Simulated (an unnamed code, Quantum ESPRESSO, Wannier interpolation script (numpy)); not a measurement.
# 1 ML V on Pt(001), 1 substrate layers: anomalous Hall and Nernst conductivities from Wannier functions

Wanted: a Wannier model of 1 ML V on Pt(001), 1 substrate layers with spin–orbit coupling, checked against the run, and its Hall response.

Main program and level: unnamed code; PBE, plane waves, spinors with spin–orbit coupling; Wannier interpolation.

## 1. Set-up

The cell holds 2 atoms: 1 Pt and 1 V. Its edges and angles: a = 2.773 Å, b = 2.773 Å, c = 15.894 Å, α = 90.0°, β = 90.0°, γ = 90.0°. pseudomorphic film on a typed substrate lattice, hard-sphere layer spacings, unrelaxed, 14 A of vacuum. Vacuum lies along c.

Structure file:

```cif
data_structure
_symmetry_space_group_name_H-M 'P 1'
_symmetry_Int_Tables_number 1
_cell_length_a 2.7731
_cell_length_b 2.7731
_cell_length_c 15.8945
_cell_angle_alpha 90.000
_cell_angle_beta 90.000
_cell_angle_gamma 90.000
_cell_volume 122.23
loop_
_atom_site_label
_atom_site_type_symbol
_atom_site_fract_x
_atom_site_fract_y
_atom_site_fract_z
_atom_site_occupancy
Pt1 Pt 0.00000 0.00000 0.44040 1
V2 V 0.50000 0.50000 0.55959 1
```

 

## 2. SCF on spinors

Anomalous and spin Hall currents need spin–orbit coupling here, so the states are spinors from the start. The run fixes the density and the energy scale for the windows of the Wannier step. With the coupling on, the direction of the moments lowers the symmetry and decides which components may be finite. A path through the zone is solved too, as a test for the model.

Starting order: parallel moments, majority spin along (0.00, 0.00, 1.00).

Contents of input.yaml:

```yaml
crystal:
  lattice:
    - [2.773131, 0.0, 0.0]
    - [0.0, 2.773131, 0.0]
    - [0.0, 0.0, 15.894474]
  atoms:
    - { symbol: Pt, position: [0.0, 0.0, 0.440405], spin: 0.6, spin_axis: [0.0, 0.0, 1.0] }
    - { symbol: V, position: [0.5, 0.5, 0.559595], spin: 1.5, spin_axis: [0.0, 0.0, 1.0] }
kpoints:
  mp_grid: { grid: [8, 8, 1] }
  band_path:
    path: [[0.0, 0.0, 0.0], [0.0, 0.5, 0.0], [0.5, 0.5, 0.0], [0.0, 0.0, 0.0]]
    npoints: 15
scf:
  occupations: { method: fermi_dirac, width: 0.05 }
  n_extra_bands: 23
  max_iter: 120
hamiltonian:
  xc: pbe
  pseudopotentials: { kind: nc_fr }
magnetization:
  noncollinear: true
  spin_orbit: true
basis:
  ecutwfc: 910.0
output:
  write_bands: true
  eigenvalues: true
checkpoint:
  write: ck
```

Launch:

```bash
dft run input.yaml --threads 2 --pin off --max-ram 6144MiB --backend cpu --events-out ev --progress --plain --runs-dir out
```

Numbers of over 12 decimals in the logs are rounded to 6 here.

Log:

```text
Warning: basis.ecutwfc = 910 eV is below the records' recommended 1142.878222 eV, and the density's cutoff is lower with it unless basis.ecutrho_ratio is high enough to keep the records' density cutoff: compare with a run at a higher cutoff
scf.n_extra_bands = 23 over 31 filled bands (N_el = 31.0): the run solves 54 bands
Engine: dft, aarch64-unknown-linux-gnu
Pseudopotentials: kind: nc_fr
Pseudopotential: Pt, nc_fr, valence charge 18, recommended cutoff 1142.878222 eV (normal), Pt.nc_fr.paw (PseudoDojo's, or run here from an input of PseudoDojo's: the run reads no file of this project's for it)
Pseudopotential: V, nc_fr, valence charge 13, recommended cutoff 1142.878222 eV (normal), V.nc_fr.paw (PseudoDojo's, or run here from an input of PseudoDojo's: the run reads no file of this project's for it)
Functional definition: PBE
  parameter kappa = 0.804
  parameter beta = 0.066725
  exchange = pbe_x(kappa = kappa, mu = beta*pi^2/3)
  correlation = pbe_c(beta = beta)
Crystal: 2 atoms, lattice volume = 122.233 Å³
Basis set: ecut = 910 eV, 7623 PW (Γ)
Bands: 54, of which v1, the nominal top of the filled ones, is band 31 counted from 1 (30 counted from 0)
Symmetry: 4 space group operations + 4 with time reversal
Magnetic group: BNS 99.167 (UNI 827), of the structure as read, at distance tolerance 5.0e-5 Å
k-points: 15 of 64 (time reversal used)
Projection manifold: j_resolved (fully-relativistic pseudo-atomic orbitals)
Non-local potential: Pt, projectors of the file, l = 0: 2, l = 1: 4, l = 2: 4, l = 3: 4
Non-local potential: V, projectors of the file, l = 0: 2, l = 1: 4, l = 2: 4
Initial density: superposition of atomic densities (neutral atoms: chi_scale 0, normalization atom)
Starting moments: Σ|m| = 2.1 μB on 2 of 2 sites
Initial wavefunctions: pseudopotential atomic-orbital guess
Functional: x = pbe(κ = 0.804, μ = 0.219515), c = pbe(β = 0.066725)
SCF iter   1: F=—  HF=-5568.334083 eV  |F-HF|=—  |Δ(HF+E_count)|=         —  Δρ=1.02e-1  dr2=4.68e1  dr2_m=2.60e-1  ethr=3.10e-3  |M|=1.61e0 ∫|m|=1.63e0 μB  |m|>n=1.2e-1 m-floor=1.2e-1 τ_xc=0.0e0 mc-row=1.2e-1  β_m=0.30  ⟨swp⟩=12.7  Hψ=6410  notcnv=0  defer=120
preconditioner: auto → none  [metal: Δε(μ)=0.027 eV  Ē_g=8.581 eV  σ=0.050 eV  W_gap=0.13  n_scr=10 (ndim 8)  ℏωp=13.0 eV  f_vac=0.623  D(μ)=4.13/eV (n_scr^D=32)  sad-step TF]
SCF iter   2: F=—  HF=-5567.473689 eV  |F-HF|=—  |Δ(HF+E_count)|=   8.60e-1  Δρ=6.85e-2  dr2=1.13e1  dr2_m=4.72e-1  ethr=3.10e-3  |M|=1.18e0 ∫|m|=1.18e0 μB  |m|>n=5.1e-2 m-floor=5.1e-2 τ_xc=4.6e-3 mc-row=5.1e-2 uncertified=81  β_m=0.30  ⟨swp⟩=4.2  Hψ=1985  notcnv=0  defer=182
SCF iter   3: F=—  HF=-5566.265517 eV  |F-HF|=—  |Δ(HF+E_count)|=    1.21e0  Δρ=2.64e-2  dr2=1.35e0  dr2_m=1.62e-1  ethr=3.10e-3  |M|=1.27e0 ∫|m|=1.29e0 μB  |m|>n=5.8e-2 m-floor=5.8e-2 τ_xc=4.3e-3 mc-row=5.8e-2 uncertified=70  β_m=0.30  ⟨swp⟩=4.5  Hψ=1820  notcnv=0  defer=192
SCF iter   4: F=—  HF=-5566.198901 eV  |F-HF|=—  |Δ(HF+E_count)|=   6.66e-2  Δρ=1.52e-2  dr2=5.13e-1  dr2_m=6.47e-2  ethr=3.10e-3  |M|=1.30e0 ∫|m|=1.35e0 μB  |m|>n=5.4e-2 m-floor=5.4e-2 τ_xc=3.3e-3 mc-row=5.4e-2 uncertified=32  β_m=0.30  ⟨swp⟩=2.9  Hψ=1202  notcnv=0  defer=174
SCF iter   5: F=—  HF=-5566.188209 eV  |F-HF|=—  |Δ(HF+E_count)|=   1.07e-2  Δρ=1.14e-2  dr2=1.20e-2  dr2_m=3.65e-2  ethr=1.66e-3  |M|=1.30e0 ∫|m|=1.36e0 μB  |m|>n=3.6e-2 m-floor=3.7e-2 τ_xc=3.4e-3 mc-row=3.7e-2 uncertified=286  β_m=0.30  ⟨swp⟩=2.4  Hψ=755  notcnv=0  defer=174
SCF iter   6: F=—  HF=-5566.198227 eV  |F-HF|=—  |Δ(HF+E_count)|=   1.00e-2  Δρ=9.12e-3  dr2=6.51e-3  dr2_m=2.34e-2  ethr=3.88e-5  |M|=1.27e0 ∫|m|=1.35e0 μB  |m|>n=1.3e-2 m-floor=1.5e-2 τ_xc=3.8e-3 mc-row=1.5e-2 uncertified=3369  β_m=0.30  ⟨swp⟩=3.5  Hψ=1542  notcnv=0  defer=168
SCF iter   7: F=—  HF=-5566.202871 eV  |F-HF|=—  |Δ(HF+E_count)|=   4.64e-3  Δρ=6.77e-3  dr2=1.96e-2  dr2_m=1.30e-2  ethr=2.10e-5  |M|=1.28e0 ∫|m|=1.35e0 μB  |m|>n=1.2e-2 m-floor=1.9e-2 τ_xc=4.3e-3 mc-row=1.9e-2 uncertified=4762  β_m=0.30  ⟨swp⟩=2.7  Hψ=959  notcnv=0  defer=168
Mixer restart at iter 7: flushing history
spin-set hold released at iteration 7 (site moments contracting): the magnetisation degrees of freedom join the quasi-Newton model from the next iteration; the mixer history was flushed
SCF iter   8: F=—  HF=-5566.230204 eV  |F-HF|=—  |Δ(HF+E_count)|=   2.73e-2  Δρ=1.01e-2  dr2=6.16e-1  dr2_m=7.16e-3  ethr=2.10e-5  |M|=1.27e0 ∫|m|=1.37e0 μB  |m|>n=1.2e-2 m-floor=1.2e-2 τ_xc=5.0e-3 mc-row=1.2e-2 uncertified=4309  β_m=0.09  ⟨swp⟩=3.5  Hψ=1580  notcnv=0  defer=170  recentre
SCF iter   9: F=—  HF=-5566.204071 eV  |F-HF|=—  |Δ(HF+E_count)|=   2.61e-2  Δρ=6.17e-3  dr2=2.11e-2  dr2_m=1.08e-2  ethr=2.10e-5  |M|=1.28e0 ∫|m|=1.36e0 μB  |m|>n=1.8e-2 m-floor=1.9e-2 τ_xc=4.6e-3 mc-row=1.9e-2 uncertified=4438  β_m=0.02  ⟨swp⟩=2.9  Hψ=1393  notcnv=0  defer=170
[...]
SCF iter  17: F=—  HF=-5566.210907 eV  |F-HF|=—  |Δ(HF+E_count)|=   3.11e-4  Δρ=3.87e-4  dr2=3.20e-5  dr2_m=4.23e-5  ethr=1.76e-7  |M|=1.36e0 ∫|m|=1.48e0 μB  |m|>n=3.1e-4 m-floor=3.1e-4 τ_xc=1.8e-2 mc-row=3.1e-4 uncertified=1284  β_m=0.69  ⟨swp⟩=3.3  Hψ=1331  notcnv=0  defer=168
SCF iter  18: F=—  HF=-5566.210953 eV  |F-HF|=—  |Δ(HF+E_count)|=   4.63e-5  Δρ=1.90e-4  dr2=1.87e-5  dr2_m=1.05e-5  ethr=1.03e-7  |M|=1.38e0 ∫|m|=1.50e0 μB  |m|>n=2.2e-4 m-floor=2.4e-4 τ_xc=1.8e-2 mc-row=2.4e-4 uncertified=1141  β_m=0.67  ⟨swp⟩=3.1  Hψ=1347  notcnv=0  defer=168
SCF iter  19: F=—  HF=-5566.210967 eV  |F-HF|=—  |Δ(HF+E_count)|=   1.36e-5  Δρ=1.19e-4  dr2=1.02e-4  dr2_m=2.23e-6  ethr=6.03e-8  |M|=1.38e0 ∫|m|=1.51e0 μB  |m|>n=2.2e-4 m-floor=2.2e-4 τ_xc=1.8e-2 mc-row=2.2e-4 uncertified=1249  β_m=0.53  ⟨swp⟩=2.8  Hψ=1175  notcnv=0  defer=170  recentre
SCF iter  20: F=—  HF=-5566.210962 eV  |F-HF|=—  |Δ(HF+E_count)|=   4.93e-6  Δρ=1.16e-4  dr2=3.68e-5  dr2_m=4.07e-6  ethr=6.03e-8  |M|=1.38e0 ∫|m|=1.50e0 μB  |m|>n=2.2e-4 m-floor=2.4e-4 τ_xc=1.8e-2 mc-row=2.4e-4 uncertified=1106  β_m=0.53  ⟨swp⟩=3.0  Hψ=1086  notcnv=0  defer=170
SCF iter  21: F=—  HF=-5566.210964 eV  |F-HF|=—  |Δ(HF+E_count)|=   2.25e-6  Δρ=6.12e-5  dr2=1.19e-6  dr2_m=1.14e-6  ethr=6.03e-8  |M|=1.38e0 ∫|m|=1.51e0 μB  |m|>n=2.2e-4 m-floor=2.4e-4 τ_xc=1.8e-2 mc-row=2.4e-4 uncertified=1044  β_m=0.64  ⟨swp⟩=2.1  Hψ=769  notcnv=0  defer=170
SCF iter  22: F=—  HF=-5566.210966 eV  |F-HF|=—  |Δ(HF+E_count)|=   2.03e-6  Δρ=2.38e-5  dr2=1.05e-6  dr2_m=2.20e-7  ethr=3.84e-9  |M|=1.39e0 ∫|m|=1.51e0 μB  |m|>n=2.2e-4 m-floor=3.0e-4 τ_xc=1.8e-2 mc-row=3.0e-4 uncertified=1097  β_m=0.54  ⟨swp⟩=3.2  Hψ=1381  notcnv=0  defer=170
SCF iter  23: F=—  HF=-5566.210966 eV  |F-HF|=—  |Δ(HF+E_count)|=   1.91e-8  Δρ=1.94e-5  dr2=2.49e-7  dr2_m=1.39e-7  ethr=3.40e-9  |M|=1.39e0 ∫|m|=1.51e0 μB  |m|>n=2.2e-4 m-floor=2.2e-4 τ_xc=1.8e-2 mc-row=2.2e-4 uncertified=1097  β_m=0.56  ⟨swp⟩=2.4  Hψ=991  notcnv=0  defer=170
SCF iter  24: F=—  HF=-5566.210966 eV  |F-HF|=—  |Δ(HF+E_count)|=   2.62e-7  Δρ=8.42e-6  dr2=1.07e-8  dr2_m=2.94e-8  ethr=3.23e-10  |M|=1.39e0 ∫|m|=1.51e0 μB  |m|>n=2.2e-4 m-floor=2.4e-4 τ_xc=1.8e-2 mc-row=2.4e-4 uncertified=1095  β_m=0.75  ⟨swp⟩=15.5  Hψ=5240  notcnv=0
SCF iter  25: F=—  HF=-5566.210966 eV  |F-HF|=—  |Δ(HF+E_count)|=   6.79e-8  Δρ=4.44e-6  dr2=4.10e-8  dr2_m=6.21e-9  ethr=3.45e-11  |M|=1.39e0 ∫|m|=1.51e0 μB  |m|>n=2.2e-4 m-floor=2.2e-4 τ_xc=1.8e-2 mc-row=2.2e-4 uncertified=1056  β_m=0.57  ⟨swp⟩=6.4  Hψ=2658  notcnv=0
SCF iter  26: F=-5566.210966 eV  HF=-5566.210966 eV  |F-HF|=4.82e-10  |Δ(HF+E_count)|=   3.48e-9  Δρ=1.71e-6  dr2=1.39e-9  dr2_m=1.96e-9  ethr=3.45e-11  |M|=1.39e0 ∫|m|=1.51e0 μB  |m|>n=2.2e-4 m-floor=2.2e-4 τ_xc=1.8e-2 mc-row=2.2e-4 uncertified=1037  ⟨swp⟩=5.8  Hψ=2458  notcnv=0
SCF 1 converged in 26 iterations: F = -5566.210966 eV  dr2 = 1.39e-9
NSCF: frozen V_eff on 46 k-points
SCF converged after 26 iterations
Magnetization: |M| = 1.3895 μB,  M = (+0.0000, -0.0000, +1.3895) μB
Absolute magnetization: 1.5120 μB (∫|m|)
  site 0: m = (-0.0000, -0.0000, -0.0341) μB, |m| = 0.0341 μB  (R = 1.12 Å)
  site 1: m = (+0.0000, -0.0000, +1.1876) μB, |m| = 1.1876 μB  (R = 1.12 Å)
Free energy (F): -5566.210966 eV
Harris-Foulkes:  -5566.210966 eV  (|F-HF|=4.82e-10)
Internal energy: -5566.186291 eV  (E = F + TS)
E sigma→0 (E₀):  -5566.198629 eV
Entropy (-TS):   -0.024675 eV (-12.338 meV/atom)
Fermi energy:    1.328167 eV
--- Per-component energies (eV) ---
  E_band       = -873.372500
  E_kinetic    = 1843.547471
  E_local      = -21850.887579  (includes V_loc(G=0)·N_el)
  E_nonlocal   = 226.327345
  E_hartree    = 9840.564267
  E_xc         = -956.783866
  E_vxc        = -773.488138  (∫ρ·V_xc dr)
  E_ewald      = 5331.046071
  E_smearing   = -0.024675  (= −TS)
  E_closure    = -0.000000  (closes the sum)
  Σ components = -5566.210966   (vs F -5566.210966, Δ=0.00e0)
--- Band table (eV; the first three rows and the last of 15) ---
  k-point 0: bands = [... 27 lower, -0.0431, 0.1167, 0.6643, 0.6745, 1.0028, 1.0242, 1.8551, 2.2654, ... 19 higher]
  k-point 1: bands = [... 27 lower, 0.1627, 0.5173, 0.6296, 0.6875, 0.8349, 0.9734, 1.6423, 1.8892, ... 19 higher]
  k-point 2: bands = [... 27 lower, 0.0691, 0.2363, 0.2859, 0.8408, 1.0431, 1.2916, 1.8309, 1.9123, ... 19 higher]
  k-point 14: bands = [... 27 lower, 1.5125, 1.8394, 1.8610, 2.0184, 2.2224, 2.3853, 3.2582, 3.5050, ... 19 higher]
```

Run time: 2.6 min. Hardware: 2 threads of Arm Neoverse V1, shared host; peak memory 1.2 GiB; 5.2 min of CPU time.

Reading the cycles: dr2 is the Hartree energy of the density residual (eV), the measure of convergence; HF is the Harris–Foulkes estimate of the energy, which meets the free energy F at convergence.

Read from the output:

* Fermi energy: 1.328 eV
* magnetization: 1.390 μB

Spin moment about the atom, smooth weight 0.5 Å wide by atom:

```csv
atom,x (μB),y (μB),z (μB),size
Pt1,0.00,0.00,-0.02,0.02
V2,0.00,0.00,1.11,1.11
```

The run ends ferromagnetic; some typed moments changed sign, turned or fell under 0.15 μB.

The cutoff lies under the one recommended for these potentials, to save time; total energies need not be converged at it.

## 3. Wannier functions

The dense sums are done on a tight-binding model made from this coarse mesh. The frozen window covers the Fermi energy, where the model has to be best; the outer window reaches high to give the trial orbitals states to project on.

Trial orbitals: Pt 6s, Pt 6p, Pt 5d, V 4s, V 4p and V 3d (36 spinor functions). The windows are counted from the Fermi energy of the run before: outer to 38.0 eV above it, frozen to 3.0 eV.

input.yaml, the sections that differ from step 2:

```yaml
kpoints:
  mp_grid: { grid: [8, 8, 1] }
checkpoint:
  read: ck
  post_process_only: true
output:
  wannier:
    kmesh: [5, 5, 1]
    projections:
      - { species: Pt, l: s, shell: 6 }
      - { species: Pt, l: p, shell: 6 }
      - { species: Pt, l: d, shell: 5 }
      - { species: V, l: s, shell: 4 }
      - { species: V, l: p, shell: 4 }
      - { species: V, l: d, shell: 3 }
    seedname: w
    disentanglement:
      window: [-6.08, 39.33]
      frozen_window: [-6.08, 4.33]
      conv_tol: 1.0e-07
      mix: 1.0
    minimise: true
    conv_tol: 1.0e-05
    max_iter: 1500
    write_tb: true
    ahc: { kmesh: [15, 15, 1], sigma_tolerance_s_per_cm: 25.0 }
# crystal, scf, hamiltonian, magnetization, basis: as in step 2
```

Log:

```text
[...]
Pt: the file doesn't list 6p, so it is added from the neutral free atom
V: the file doesn't list 4p, so it is added from the neutral free atom
[...]
Crystal: 2 atoms, lattice volume = 122.233 Å³
Basis set: ecut = 910 eV, 7623 PW (Γ)
Bands: 54, of which v1, the nominal top of the filled ones, is band 31 counted from 1 (30 counted from 0)
Symmetry: 4 space group operations + 4 with time reversal
[...]
k-points: 15 of 64 (time reversal used)
Projection manifold: j_resolved (fully-relativistic pseudo-atomic orbitals)
[...]
Stability of the state it starts from, as read at its close in the noncollinear treatment: not read negative (Ritz values of 1 − χ₀K, real part plus size of imaginary part, from 0.20 to 0.23, by its mixing steps under the symmetry group of the SCF that read it)
Starting moments: Σ|m| = 2.1 μB on 2 of 2 sites; this step starts from the density that it was given
[...]
NSCF: frozen V_eff on 15 k-points
SCF 1: post-processed at a frozen density
[...]
the Wannier pass solved 8 of the 25 points of its mesh, and has the states at the others by symmetry: states obtained by the crystal's operations at points that were solved too leave a residual of 3.38e-13 eV (read by the count's bands and the next), within 1.11e-5 eV
[...]
post-processed at a frozen density (a non-self-consistent diagonalisation pass)
Frozen density: held to its close (this run's Kohn–Sham map moves it by 1.000 times the closing residual that it is held to, a close tighter than 2.5e-8 e/Å³ being held as that figure; up to 4 times is held)
Magnetization: |M| = 1.3895 μB,  M = (+0.0000, -0.0000, +1.3895) μB
Absolute magnetization: 1.5120 μB (∫|m|)
  site 0: m = (-0.0000, -0.0000, -0.0341) μB, |m| = 0.0341 μB  (R = 1.12 Å)
  site 1: m = (+0.0000, -0.0000, +1.1876) μB, |m| = 1.1876 μB  (R = 1.12 Å)
Free energy (F): -5566.210966 eV
[...]
Internal energy: -5566.186291 eV  (E = F + TS)
E sigma→0 (E₀):  -5566.198629 eV
Entropy (-TS):   -0.024675 eV (-12.338 meV/atom)
Fermi energy:    1.328167 eV
[...]
--- Band table (eV; the first three rows and the last of 15) ---
  k-point 0: bands = [... 27 lower, -0.0431, 0.1167, 0.6643, 0.6745, 1.0028, 1.0242, 1.8551, 2.2654, ... 19 higher]
  k-point 1: bands = [... 27 lower, 0.1627, 0.5173, 0.6296, 0.6875, 0.8349, 0.9734, 1.6423, 1.8892, ... 19 higher]
  k-point 2: bands = [... 27 lower, 0.0691, 0.2363, 0.2859, 0.8408, 1.0431, 1.2916, 1.8309, 1.9123, ... 19 higher]
  k-point 14: bands = [... 27 lower, 1.5125, 1.8394, 1.8610, 2.0184, 2.2224, 2.3853, 3.2582, 3.5050, ... 19 higher]
Wannier search: line search 1 of at most 1500: gauge-dependent spread (as the search counts it) 38.7429195 Å², largest recent change 6.1e-1 Å² and fall left 5.6e0 Å² against conv_tol 1.0e-5 Å², 0 stops escaped
[...]
WARN: <dir> 94 periodic images of 94 elements of H(R) lie 4.88e-4 to 1.95e-3 Å beyond their element's nearest image, near the 9.77e-4 Å window within which an element is shared among its images; whether they share it moves the interpolated H(k) by 8.0e-3 eV (Frobenius norm, root mean square over the Brillouin zone); at the model's own mesh points H(k) does not change
```

Elapsed: 8.3 min, on 2 threads; peak memory 2.1 GiB; 16 min of CPU time.

Read from the output:

```yaml
gauge_invariant_spread: 29.56 Å²
total_spread: 34.49 Å²
line_searches_of_the_spread: 102
subspace_iterations: 1433
mean_miss_of_frozen_states_between_mesh_points: 0.01169 eV
```

w.ahc.toml

```text
mesh = [15, 15, 1]
sigma_tolerance_s_per_cm = 25.0
# the errors of sigma are of its sum over the zone: they say nothing of the Wannier model that is summed
dis_n_iter = 1433
dis_converged = true
minimise_n_iter = 102
minimise_converged = true
minimise_end = "settled"
b_vectors_match_mmn = true
fermi_source = "both-meshes"

[[fermi]]
fermi_ev = 1.3266
sigma_source = "wannier-interpolation"
sigma_s_per_cm = [-0.7386, -1.7280, -291.7110]

[fermi.scan]
fermi_ev = 1.3266
bz_sum = "stratified"
sigma_s_per_cm = [-0.7386, -1.7280, -291.7110]
sigma_error_s_per_cm = [0.8460, 0.8826, 13.0147]
stratified_sigma_s_per_cm = [-0.7386, -1.7280, -291.7110]
stratified_standard_error_s_per_cm = [0.8460, 0.8826, 13.0147]
near_crossing_error_s_per_cm = 22.2928
filled_states_min_max = [11, 17]
cells_refined = 61

[fermi.scan.terms_ang2]
omega_bar = [-0.0006, 0.0002, -0.0096]
d_a = [0.0043, 0.0084, 0.0116]
d_d = [0.0000, 0.0000, 1.4628]
```

(Part 1 of 3 ends here.)

[Logs and program files are shortened in this print: banners, set-up blocks, solver, clock and traceback lines can be left out without a mark of their own.]

[Logs are printed without paths, hosts, clocks, repeated set-up lines and the standing remarks that a program may print on its own settings, such as how far it seeks lower states.]

[Hosts, paths, dates, database ids (printed as entryN), source tags and the programs' standing remarks are cut or masked in the printed files.]

[Where a cell is said to come from a database of computed structures, the database is the Materials Project.]

[Lattice constants of own cells that a recipe calls measured were typed without a cited source.]

[This study's Quantum ESPRESSO runs used version 7.5.]
